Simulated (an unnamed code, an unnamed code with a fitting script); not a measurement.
# KMgH3 (Pm-3m): converging an RPA energy, part 3 of 4

Aim: see which settings move the RPA energy of KMgH3 (Pm-3m), and what they cost.

unnamed code; EXX+RPA on LDA, plane waves, norm-conserving pseudopotentials.

So far. Step 17 (Long-wave term, 3×3×3 mesh, cutoffs to 160 eV, 314 …): Extrapolated from these cutoffs, the correlation energy is -4.88 eV per atom (fit error 0.08); such a limit moves with the range of cutoffs. Step 18 (Response cutoff, 3×3×3 mesh, cutoffs to 340 eV, 928 …): Extrapolated from these cutoffs, the correlation energy is -5.95 eV per atom (fit error 0.04); such a limit moves with the range of cutoffs.

### Step 19. Response cutoff, 3×3×3 mesh, cutoffs to 340 eV, 974 empty bands, volume +5 %

Input file input.yaml:

```yaml
crystal:
  lattice:
    - [4.0909953362, 0.0, 0.0]
    - [0.0, 4.0909953362, 0.0]
    - [0.0, 0.0, 4.0909953362]
  atoms:
    - { symbol: K, position: [0.0, 0.0, 0.0] }
    - { symbol: Mg, position: [0.5, 0.5, 0.5] }
    - { symbol: H, position: [0.0, 0.5, 0.5] }
    - { symbol: H, position: [0.5, 0.0, 0.5] }
    - { symbol: H, position: [0.5, 0.5, 0.0] }
kpoints:
  mp_grid: { grid: [3, 3, 3] }
hamiltonian:
  xc: lda
  pseudopotentials: { kind: nc, xc_functional: pbe }
scf:
  occupations: { method: fixed }
  lower_state_search: "off"
  convergence: { dr2_threshold: 1.0e-09 }
output:
  rpa_energy:
    ecut_chi_ladder: [204, 238, 272, 306, 340]
    long_wavelength: optical_limit
    n_empty_bands: 974
basis:
  ecutwfc: 1142.878222
  xc_grid: 3
```

Started as:

```sh
> dft run input.yaml --threads 16 --pin off --max-ram 27648MiB --backend cpu --events-out ev --progress --plain --runs-dir out
```

Output:

```text
[...]
Crystal: 5 atoms, lattice volume = 68.468 Å³
Basis set: ecut = 1142.878222 eV, 6031 PW (Γ), exchange–correlation on 144×144×144 points (27 copies of the dense FFT grid, shifted against one another)
Bands: 16, of which v1, the nominal top of the filled ones, is band 11 counted from 1 (10 counted from 0)
Symmetry: 48 space group operations
[...]
k-points: 4 of 27
[...]
E_c(E_cut→∞)            =       -29.687642 ± 0.200819 eV  (E_cut^-3/2 fit over 5 rungs)
[...]
( 0.0000,  0.0000,  0.3333)    0.51195     0.049220           0.049104   0.028328
    ( 0.0000,  0.3333,  0.3333)    0.72401     0.089297           0.089064   0.054689
    ( 0.3333,  0.3333,  0.3333)    0.88673     0.123064           0.122713   0.079136
  core–valence xc dropped  : E_EXX =     -2415.815056 eV   E_EXX+RPA =     -2445.502698 eV
  core–valence xc semilocal: E_EXX =     -2416.798740 eV   E_EXX+RPA =     -2446.486382 eV
[key lines of the parts left out:]
SCF converged after 8 iterations
Free energy (F): -2425.151218 eV
Fermi energy:    2.555083 eV
```

Wall time 3.1 min (16 threads of Arm Neoverse V2, shared host); peak memory 6.6 GiB; 14 min of CPU time.

Numbers from this step:

| Item | Value |
| --- | --- |
| exact exchange energy | -343.1588 eV |
| RPA correlation energy | -29.69 eV |

Extrapolated from these cutoffs, the correlation energy is -5.94 eV per atom (fit error 0.04); such a limit moves with the range of cutoffs.

### Step 20. Bands, 3×3×3 mesh, cutoffs to 160 eV, 723 empty bands

input.yaml, the sections that differ from step 19:

```yaml
crystal:
  lattice:
    - [4.025, 0.0, 0.0]
    - [0.0, 4.025, 0.0]
    - [0.0, 0.0, 4.025]
  atoms:
    - { symbol: K, position: [0.0, 0.0, 0.0] }
    - { symbol: Mg, position: [0.5, 0.5, 0.5] }
    - { symbol: H, position: [0.0, 0.5, 0.5] }
    - { symbol: H, position: [0.5, 0.0, 0.5] }
    - { symbol: H, position: [0.5, 0.5, 0.0] }
output:
  rpa_energy:
    ecut_chi_ladder: [96, 112, 128, 144, 160]
    long_wavelength: optical_limit
    n_empty_bands: 723
# kpoints, hamiltonian, scf, basis: as in step 19
```

Output:

```text
[...]
Crystal: 5 atoms, lattice volume = 65.208 Å³
Basis set: ecut = 1142.878222 eV, 5743 PW (Γ), exchange–correlation on 135×135×135 points (27 copies of the dense FFT grid, shifted against one another)
Bands: 16, of which v1, the nominal top of the filled ones, is band 11 counted from 1 (10 counted from 0)
Symmetry: 48 space group operations
[...]
k-points: 4 of 27
[...]
E_c(E_cut→∞)            =       -24.659013 ± 0.393055 eV  (E_cut^-3/2 fit over 5 rungs)
[...]
( 0.0000,  0.0000,  0.3333)    0.52035     0.049997           0.049805   0.028780
    ( 0.0000,  0.3333,  0.3333)    0.73588     0.090659           0.090272   0.055557
    ( 0.3333,  0.3333,  0.3333)    0.90127     0.124887           0.124303   0.080389
  core–valence xc dropped  : E_EXX =     -2415.786453 eV   E_EXX+RPA =     -2440.445466 eV
  core–valence xc semilocal: E_EXX =     -2416.770200 eV   E_EXX+RPA =     -2441.429214 eV
[key lines of the parts left out:]
SCF converged after 8 iterations
Free energy (F): -2425.223764 eV
Fermi energy:    2.883459 eV
```

Wall time 70 s (16 threads); peak memory 4 GiB; 4.2 min of CPU time.

Numbers from this step:

```
exact exchange energy  : -343.7388 eV
RPA correlation energy : -24.66 eV
```

Extrapolated from these cutoffs, the correlation energy is -4.93 eV per atom (fit error 0.08); such a limit moves with the range of cutoffs.

### Step 21. Bands, 3×3×3 mesh, cutoffs to 160 eV, 759 empty bands, volume +5 %

Edit input.yaml of step 20 so:

```diff
@@ -2,5 +2,5 @@
   lattice:
-    - [4.025, 0.0, 0.0]
-    - [0.0, 4.025, 0.0]
-    - [0.0, 0.0, 4.025]
+    - [4.0909953362, 0.0, 0.0]
+    - [0.0, 4.0909953362, 0.0]
+    - [0.0, 0.0, 4.0909953362]
   atoms:
@@ -24,3 +24,3 @@
     long_wavelength: optical_limit
-    n_empty_bands: 723
+    n_empty_bands: 759
 basis:
```

Output:

```text
[...]
Crystal: 5 atoms, lattice volume = 68.468 Å³
Basis set: ecut = 1142.878222 eV, 6031 PW (Γ), exchange–correlation on 144×144×144 points (27 copies of the dense FFT grid, shifted against one another)
Bands: 16, of which v1, the nominal top of the filled ones, is band 11 counted from 1 (10 counted from 0)
Symmetry: 48 space group operations
[...]
k-points: 4 of 27
[...]
E_c(E_cut→∞)            =       -24.454325 ± 0.388032 eV  (E_cut^-3/2 fit over 5 rungs)
[...]
( 0.0000,  0.0000,  0.3333)    0.51195     0.049220           0.049037   0.028355
    ( 0.0000,  0.3333,  0.3333)    0.72401     0.089297           0.088929   0.054741
    ( 0.3333,  0.3333,  0.3333)    0.88673     0.123064           0.122509   0.079219
  core–valence xc dropped  : E_EXX =     -2415.815056 eV   E_EXX+RPA =     -2440.269381 eV
  core–valence xc semilocal: E_EXX =     -2416.798740 eV   E_EXX+RPA =     -2441.253065 eV
[key lines of the parts left out:]
SCF converged after 8 iterations
Free energy (F): -2425.151218 eV
Fermi energy:    2.555083 eV
```

It took 70 s on 16 threads; peak memory 4.3 GiB.

Numbers from this step:

```
exact exchange energy  : -343.1588 eV
RPA correlation energy : -24.45 eV
```

Extrapolated from these cutoffs, the correlation energy is -4.89 eV per atom (fit error 0.08); such a limit moves with the range of cutoffs.

### Step 22. Wavefunction cutoff, 3×3×3 mesh, cutoffs to 160 eV, 299 empty bands

input.yaml, the sections that differ from step 21:

```yaml
crystal:
  lattice:
    - [4.025, 0.0, 0.0]
    - [0.0, 4.025, 0.0]
    - [0.0, 0.0, 4.025]
  atoms:
    - { symbol: K, position: [0.0, 0.0, 0.0] }
    - { symbol: Mg, position: [0.5, 0.5, 0.5] }
    - { symbol: H, position: [0.0, 0.5, 0.5] }
    - { symbol: H, position: [0.5, 0.0, 0.5] }
    - { symbol: H, position: [0.5, 0.5, 0.0] }
output:
  rpa_energy:
    ecut_chi_ladder: [96, 112, 128, 144, 160]
    long_wavelength: optical_limit
    n_empty_bands: 299
basis:
  ecutwfc: 800
  xc_grid: 3
# kpoints, hamiltonian, scf: as in step 21
```

Output:

```text
Warning: basis.ecutwfc = 800 eV is below the records' recommended 1142.878222 eV, and the density's cutoff is lower with it unless basis.ecutrho_ratio is high enough to keep the records' density cutoff: compare with a run at a higher cutoff
[...]
Crystal: 5 atoms, lattice volume = 65.208 Å³
Basis set: ecut = 800 eV, 3407 PW (Γ), exchange–correlation on 120×120×120 points (27 copies of the dense FFT grid, shifted against one another)
[...]
E_c(E_cut→∞)            =       -24.645772 ± 0.390752 eV  (E_cut^-3/2 fit over 5 rungs)
[...]
( 0.0000,  0.0000,  0.3333)    0.52035     0.050051           0.049425   0.028810
    ( 0.0000,  0.3333,  0.3333)    0.73588     0.090733           0.089482   0.055605
    ( 0.3333,  0.3333,  0.3333)    0.90127     0.124968           0.123084   0.080451
  core–valence xc dropped  : E_EXX =     -2414.987099 eV   E_EXX+RPA =     -2439.632872 eV
  core–valence xc semilocal: E_EXX =     -2415.970748 eV   E_EXX+RPA =     -2440.616520 eV
[key lines of the parts left out:]
SCF converged after 8 iterations
Free energy (F): -2424.479776 eV
Fermi energy:    2.886478 eV
```

It took 25 s on 16 threads; peak memory 1 GiB.

Numbers from this step:

```
exact exchange energy  : -343.4259 eV
RPA correlation energy : -24.65 eV
```

Extrapolated from these cutoffs, the correlation energy is -4.93 eV per atom (fit error 0.08); such a limit moves with the range of cutoffs.

### Step 23. Wavefunction cutoff, 3×3×3 mesh, cutoffs to 160 eV, 314 empty bands, volume +5 %

Edit input.yaml of step 22 so:

```diff
@@ -2,5 +2,5 @@
   lattice:
-    - [4.025, 0.0, 0.0]
-    - [0.0, 4.025, 0.0]
-    - [0.0, 0.0, 4.025]
+    - [4.0909953362, 0.0, 0.0]
+    - [0.0, 4.0909953362, 0.0]
+    - [0.0, 0.0, 4.0909953362]
   atoms:
@@ -24,3 +24,3 @@
     long_wavelength: optical_limit
-    n_empty_bands: 299
+    n_empty_bands: 314
 basis:
```

Output:

```text
[...]
Crystal: 5 atoms, lattice volume = 68.468 Å³
Basis set: ecut = 800 eV, 3575 PW (Γ), exchange–correlation on 120×120×120 points (27 copies of the dense FFT grid, shifted against one another)
Bands: 16, of which v1, the nominal top of the filled ones, is band 11 counted from 1 (10 counted from 0)
Symmetry: 48 space group operations
[...]
k-points: 4 of 27
[...]
E_c(E_cut→∞)            =       -24.441972 ± 0.385830 eV  (E_cut^-3/2 fit over 5 rungs)
[...]
( 0.0000,  0.0000,  0.3333)    0.51195     0.049274           0.048678   0.028385
    ( 0.0000,  0.3333,  0.3333)    0.72401     0.089372           0.088181   0.054789
    ( 0.3333,  0.3333,  0.3333)    0.88673     0.123146           0.121354   0.079281
  core–valence xc dropped  : E_EXX =     -2415.020928 eV   E_EXX+RPA =     -2439.462900 eV
  core–valence xc semilocal: E_EXX =     -2416.004504 eV   E_EXX+RPA =     -2440.446476 eV
[key lines of the parts left out:]
SCF converged after 8 iterations
Free energy (F): -2424.412672 eV
Fermi energy:    2.557907 eV
```

It took 20 s on 16 threads; peak memory 1.1 GiB.

This step gave:

| Item | Value |
| --- | --- |
| exact exchange energy | -342.8473 eV |
| RPA correlation energy | -24.44 eV |

Extrapolated from these cutoffs, the correlation energy is -4.89 eV per atom (fit error 0.08); such a limit moves with the range of cutoffs.

### Step 24. Pair-density box, 3×3×3 mesh, cutoffs to 160 eV, 299 empty bands

input.yaml, the sections that differ from step 23:

```yaml
crystal:
  lattice:
    - [4.025, 0.0, 0.0]
    - [0.0, 4.025, 0.0]
    - [0.0, 0.0, 4.025]
  atoms:
    - { symbol: K, position: [0.0, 0.0, 0.0] }
    - { symbol: Mg, position: [0.5, 0.5, 0.5] }
    - { symbol: H, position: [0.0, 0.5, 0.5] }
    - { symbol: H, position: [0.5, 0.0, 0.5] }
    - { symbol: H, position: [0.5, 0.5, 0.0] }
output:
  rpa_energy:
    ecut_chi_ladder: [96, 112, 128, 144, 160]
    long_wavelength: optical_limit
    n_empty_bands: 299
    ecutfock_ratio: 2
basis:
  ecutwfc: 1142.878222
  xc_grid: 3
# kpoints, hamiltonian, scf: as in step 23
```

Output:

```text
[...]
Crystal: 5 atoms, lattice volume = 65.208 Å³
Basis set: ecut = 1142.878222 eV, 5743 PW (Γ), exchange–correlation on 135×135×135 points (27 copies of the dense FFT grid, shifted against one another)
Bands: 16, of which v1, the nominal top of the filled ones, is band 11 counted from 1 (10 counted from 0)
Symmetry: 48 space group operations
[...]
k-points: 4 of 27
[...]
E_c(E_cut→∞)            =       -24.659115 ± 0.393529 eV  (E_cut^-3/2 fit over 5 rungs)
[...]
( 0.0000,  0.0000,  0.3333)    0.52035     0.049997           0.049390   0.028780
    ( 0.0000,  0.3333,  0.3333)    0.73588     0.090659           0.089436   0.055557
    ( 0.3333,  0.3333,  0.3333)    0.90127     0.124887           0.123038   0.080389
  core–valence xc dropped  : E_EXX =     -2415.786453 eV   E_EXX+RPA =     -2440.445568 eV
  core–valence xc semilocal: E_EXX =     -2416.770200 eV   E_EXX+RPA =     -2441.429315 eV
[key lines of the parts left out:]
SCF converged after 8 iterations
Free energy (F): -2425.223764 eV
Fermi energy:    2.883459 eV
```

It took 26 s on 16 threads; peak memory 1.5 GiB.

Numbers from this step:

| Property | Result |
| --- | --- |
| exact exchange energy | -343.7388 eV |
| RPA correlation energy | -24.66 eV |

Extrapolated from these cutoffs, the correlation energy is -4.93 eV per atom (fit error 0.08); such a limit moves with the range of cutoffs.

### Step 25. Pair-density box, 3×3×3 mesh, cutoffs to 160 eV, 314 empty bands, volume +5 %

Edit input.yaml of step 24 so:

```diff
@@ -2,5 +2,5 @@
   lattice:
-    - [4.025, 0.0, 0.0]
-    - [0.0, 4.025, 0.0]
-    - [0.0, 0.0, 4.025]
+    - [4.0909953362, 0.0, 0.0]
+    - [0.0, 4.0909953362, 0.0]
+    - [0.0, 0.0, 4.0909953362]
   atoms:
@@ -24,3 +24,3 @@
     long_wavelength: optical_limit
-    n_empty_bands: 299
+    n_empty_bands: 314
     ecutfock_ratio: 2
```

Output:

```text
[...]
Crystal: 5 atoms, lattice volume = 68.468 Å³
Basis set: ecut = 1142.878222 eV, 6031 PW (Γ), exchange–correlation on 144×144×144 points (27 copies of the dense FFT grid, shifted against one another)
Bands: 16, of which v1, the nominal top of the filled ones, is band 11 counted from 1 (10 counted from 0)
Symmetry: 48 space group operations
[...]
k-points: 4 of 27
[...]
E_c(E_cut→∞)            =       -24.454294 ± 0.388479 eV  (E_cut^-3/2 fit over 5 rungs)
[...]
( 0.0000,  0.0000,  0.3333)    0.51195     0.049220           0.048642   0.028355
    ( 0.0000,  0.3333,  0.3333)    0.72401     0.089297           0.088133   0.054741
    ( 0.3333,  0.3333,  0.3333)    0.88673     0.123064           0.121306   0.079219
  core–valence xc dropped  : E_EXX =     -2415.815056 eV   E_EXX+RPA =     -2440.269351 eV
  core–valence xc semilocal: E_EXX =     -2416.798740 eV   E_EXX+RPA =     -2441.253035 eV
[key lines of the parts left out:]
SCF converged after 8 iterations
Free energy (F): -2425.151218 eV
Fermi energy:    2.555083 eV
```

It took 25 s on 16 threads; peak memory 1.6 GiB.

This step gave:

```yaml
exact_exchange_energy: -343.1588 eV
rpa_correlation_energy: -24.45 eV
```

Extrapolated from these cutoffs, the correlation energy is -4.89 eV per atom (fit error 0.08); such a limit moves with the range of cutoffs.

### Step 26. Wavefunction cutoff, 3×3×3 mesh, cutoffs to 160 eV, 299 empty bands

input.yaml, the sections that differ from step 25:

```yaml
crystal:
  lattice:
    - [4.025, 0.0, 0.0]
    - [0.0, 4.025, 0.0]
    - [0.0, 0.0, 4.025]
  atoms:
    - { symbol: K, position: [0.0, 0.0, 0.0] }
    - { symbol: Mg, position: [0.5, 0.5, 0.5] }
    - { symbol: H, position: [0.0, 0.5, 0.5] }
    - { symbol: H, position: [0.5, 0.0, 0.5] }
    - { symbol: H, position: [0.5, 0.5, 0.0] }
output:
  rpa_energy:
    ecut_chi_ladder: [96, 112, 128, 144, 160]
    long_wavelength: optical_limit
    n_empty_bands: 299
basis:
  ecutwfc: 1486
  xc_grid: 3
# kpoints, hamiltonian, scf: as in step 25
```

Output:

```text
[...]
Crystal: 5 atoms, lattice volume = 65.208 Å³
Basis set: ecut = 1486 eV, 8409 PW (Γ), exchange–correlation on 162×162×162 points (27 copies of the dense FFT grid, shifted against one another)
Bands: 16, of which v1, the nominal top of the filled ones, is band 11 counted from 1 (10 counted from 0)
Symmetry: 48 space group operations
[...]
k-points: 4 of 27
[...]
E_c(E_cut→∞)            =       -24.659574 ± 0.393575 eV  (E_cut^-3/2 fit over 5 rungs)
[...]
( 0.0000,  0.0000,  0.3333)    0.52035     0.049997           0.049389   0.028780
    ( 0.0000,  0.3333,  0.3333)    0.73588     0.090658           0.089435   0.055557
    ( 0.3333,  0.3333,  0.3333)    0.90127     0.124886           0.123038   0.080389
  core–valence xc dropped  : E_EXX =     -2415.788283 eV   E_EXX+RPA =     -2440.447857 eV
  core–valence xc semilocal: E_EXX =     -2416.772119 eV   E_EXX+RPA =     -2441.431693 eV
[key lines of the parts left out:]
SCF converged after 8 iterations
Free energy (F): -2425.225016 eV
Fermi energy:    2.883383 eV
```

Run time: 26 s. Hardware: 16 threads; peak memory 2.1 GiB.

Numbers from this step:

| Property | Result |
| --- | --- |
| exact exchange energy | -343.7387 eV |
| RPA correlation energy | -24.66 eV |

Extrapolated from these cutoffs, the correlation energy is -4.93 eV per atom (fit error 0.08); such a limit moves with the range of cutoffs.

### Step 27. Wavefunction cutoff, 3×3×3 mesh, cutoffs to 160 eV, 314 empty bands, volume +5 %

Edit input.yaml of step 26 so:

```diff
@@ -2,5 +2,5 @@
   lattice:
-    - [4.025, 0.0, 0.0]
-    - [0.0, 4.025, 0.0]
-    - [0.0, 0.0, 4.025]
+    - [4.0909953362, 0.0, 0.0]
+    - [0.0, 4.0909953362, 0.0]
+    - [0.0, 0.0, 4.0909953362]
   atoms:
@@ -24,3 +24,3 @@
     long_wavelength: optical_limit
-    n_empty_bands: 299
+    n_empty_bands: 314
 basis:
```

Output:

```text
[...]
Crystal: 5 atoms, lattice volume = 68.468 Å³
Basis set: ecut = 1486 eV, 8925 PW (Γ), exchange–correlation on 162×162×162 points (27 copies of the dense FFT grid, shifted against one another)
Bands: 16, of which v1, the nominal top of the filled ones, is band 11 counted from 1 (10 counted from 0)
Symmetry: 48 space group operations
[...]
k-points: 4 of 27
[...]
E_c(E_cut→∞)            =       -24.454742 ± 0.388523 eV  (E_cut^-3/2 fit over 5 rungs)
[...]
( 0.0000,  0.0000,  0.3333)    0.51195     0.049219           0.048642   0.028355
    ( 0.0000,  0.3333,  0.3333)    0.72401     0.089297           0.088133   0.054741
    ( 0.3333,  0.3333,  0.3333)    0.88673     0.123064           0.121306   0.079219
  core–valence xc dropped  : E_EXX =     -2415.816888 eV   E_EXX+RPA =     -2440.271630 eV
  core–valence xc semilocal: E_EXX =     -2416.800660 eV   E_EXX+RPA =     -2441.255402 eV
[key lines of the parts left out:]
SCF converged after 8 iterations
Free energy (F): -2425.152462 eV
Fermi energy:    2.555011 eV
```

It took 30 s on 16 threads; peak memory 2.1 GiB; 2 min of CPU time.

This step gave:

```yaml
exact_exchange_energy: -343.1587 eV
rpa_correlation_energy: -24.45 eV
```

Extrapolated from these cutoffs, the correlation energy is -4.89 eV per atom (fit error 0.08); such a limit moves with the range of cutoffs.

(Part 3 of 4 ends here.)

[Paths, hosts, dates, memory and timing lines, banners, echoed tables and standing remarks are left out of the program output.]

[Logs are printed without paths, hosts, clocks, repeated set-up lines and the standing remarks that a program may print on its own settings, such as how far it seeks lower states.]

[Runs of the session that timed out or met a known fault of the program may be left out.]

[Hosts, paths, dates, database ids (printed as entryN), source tags and the programs' standing remarks are cut or masked in the printed files.]
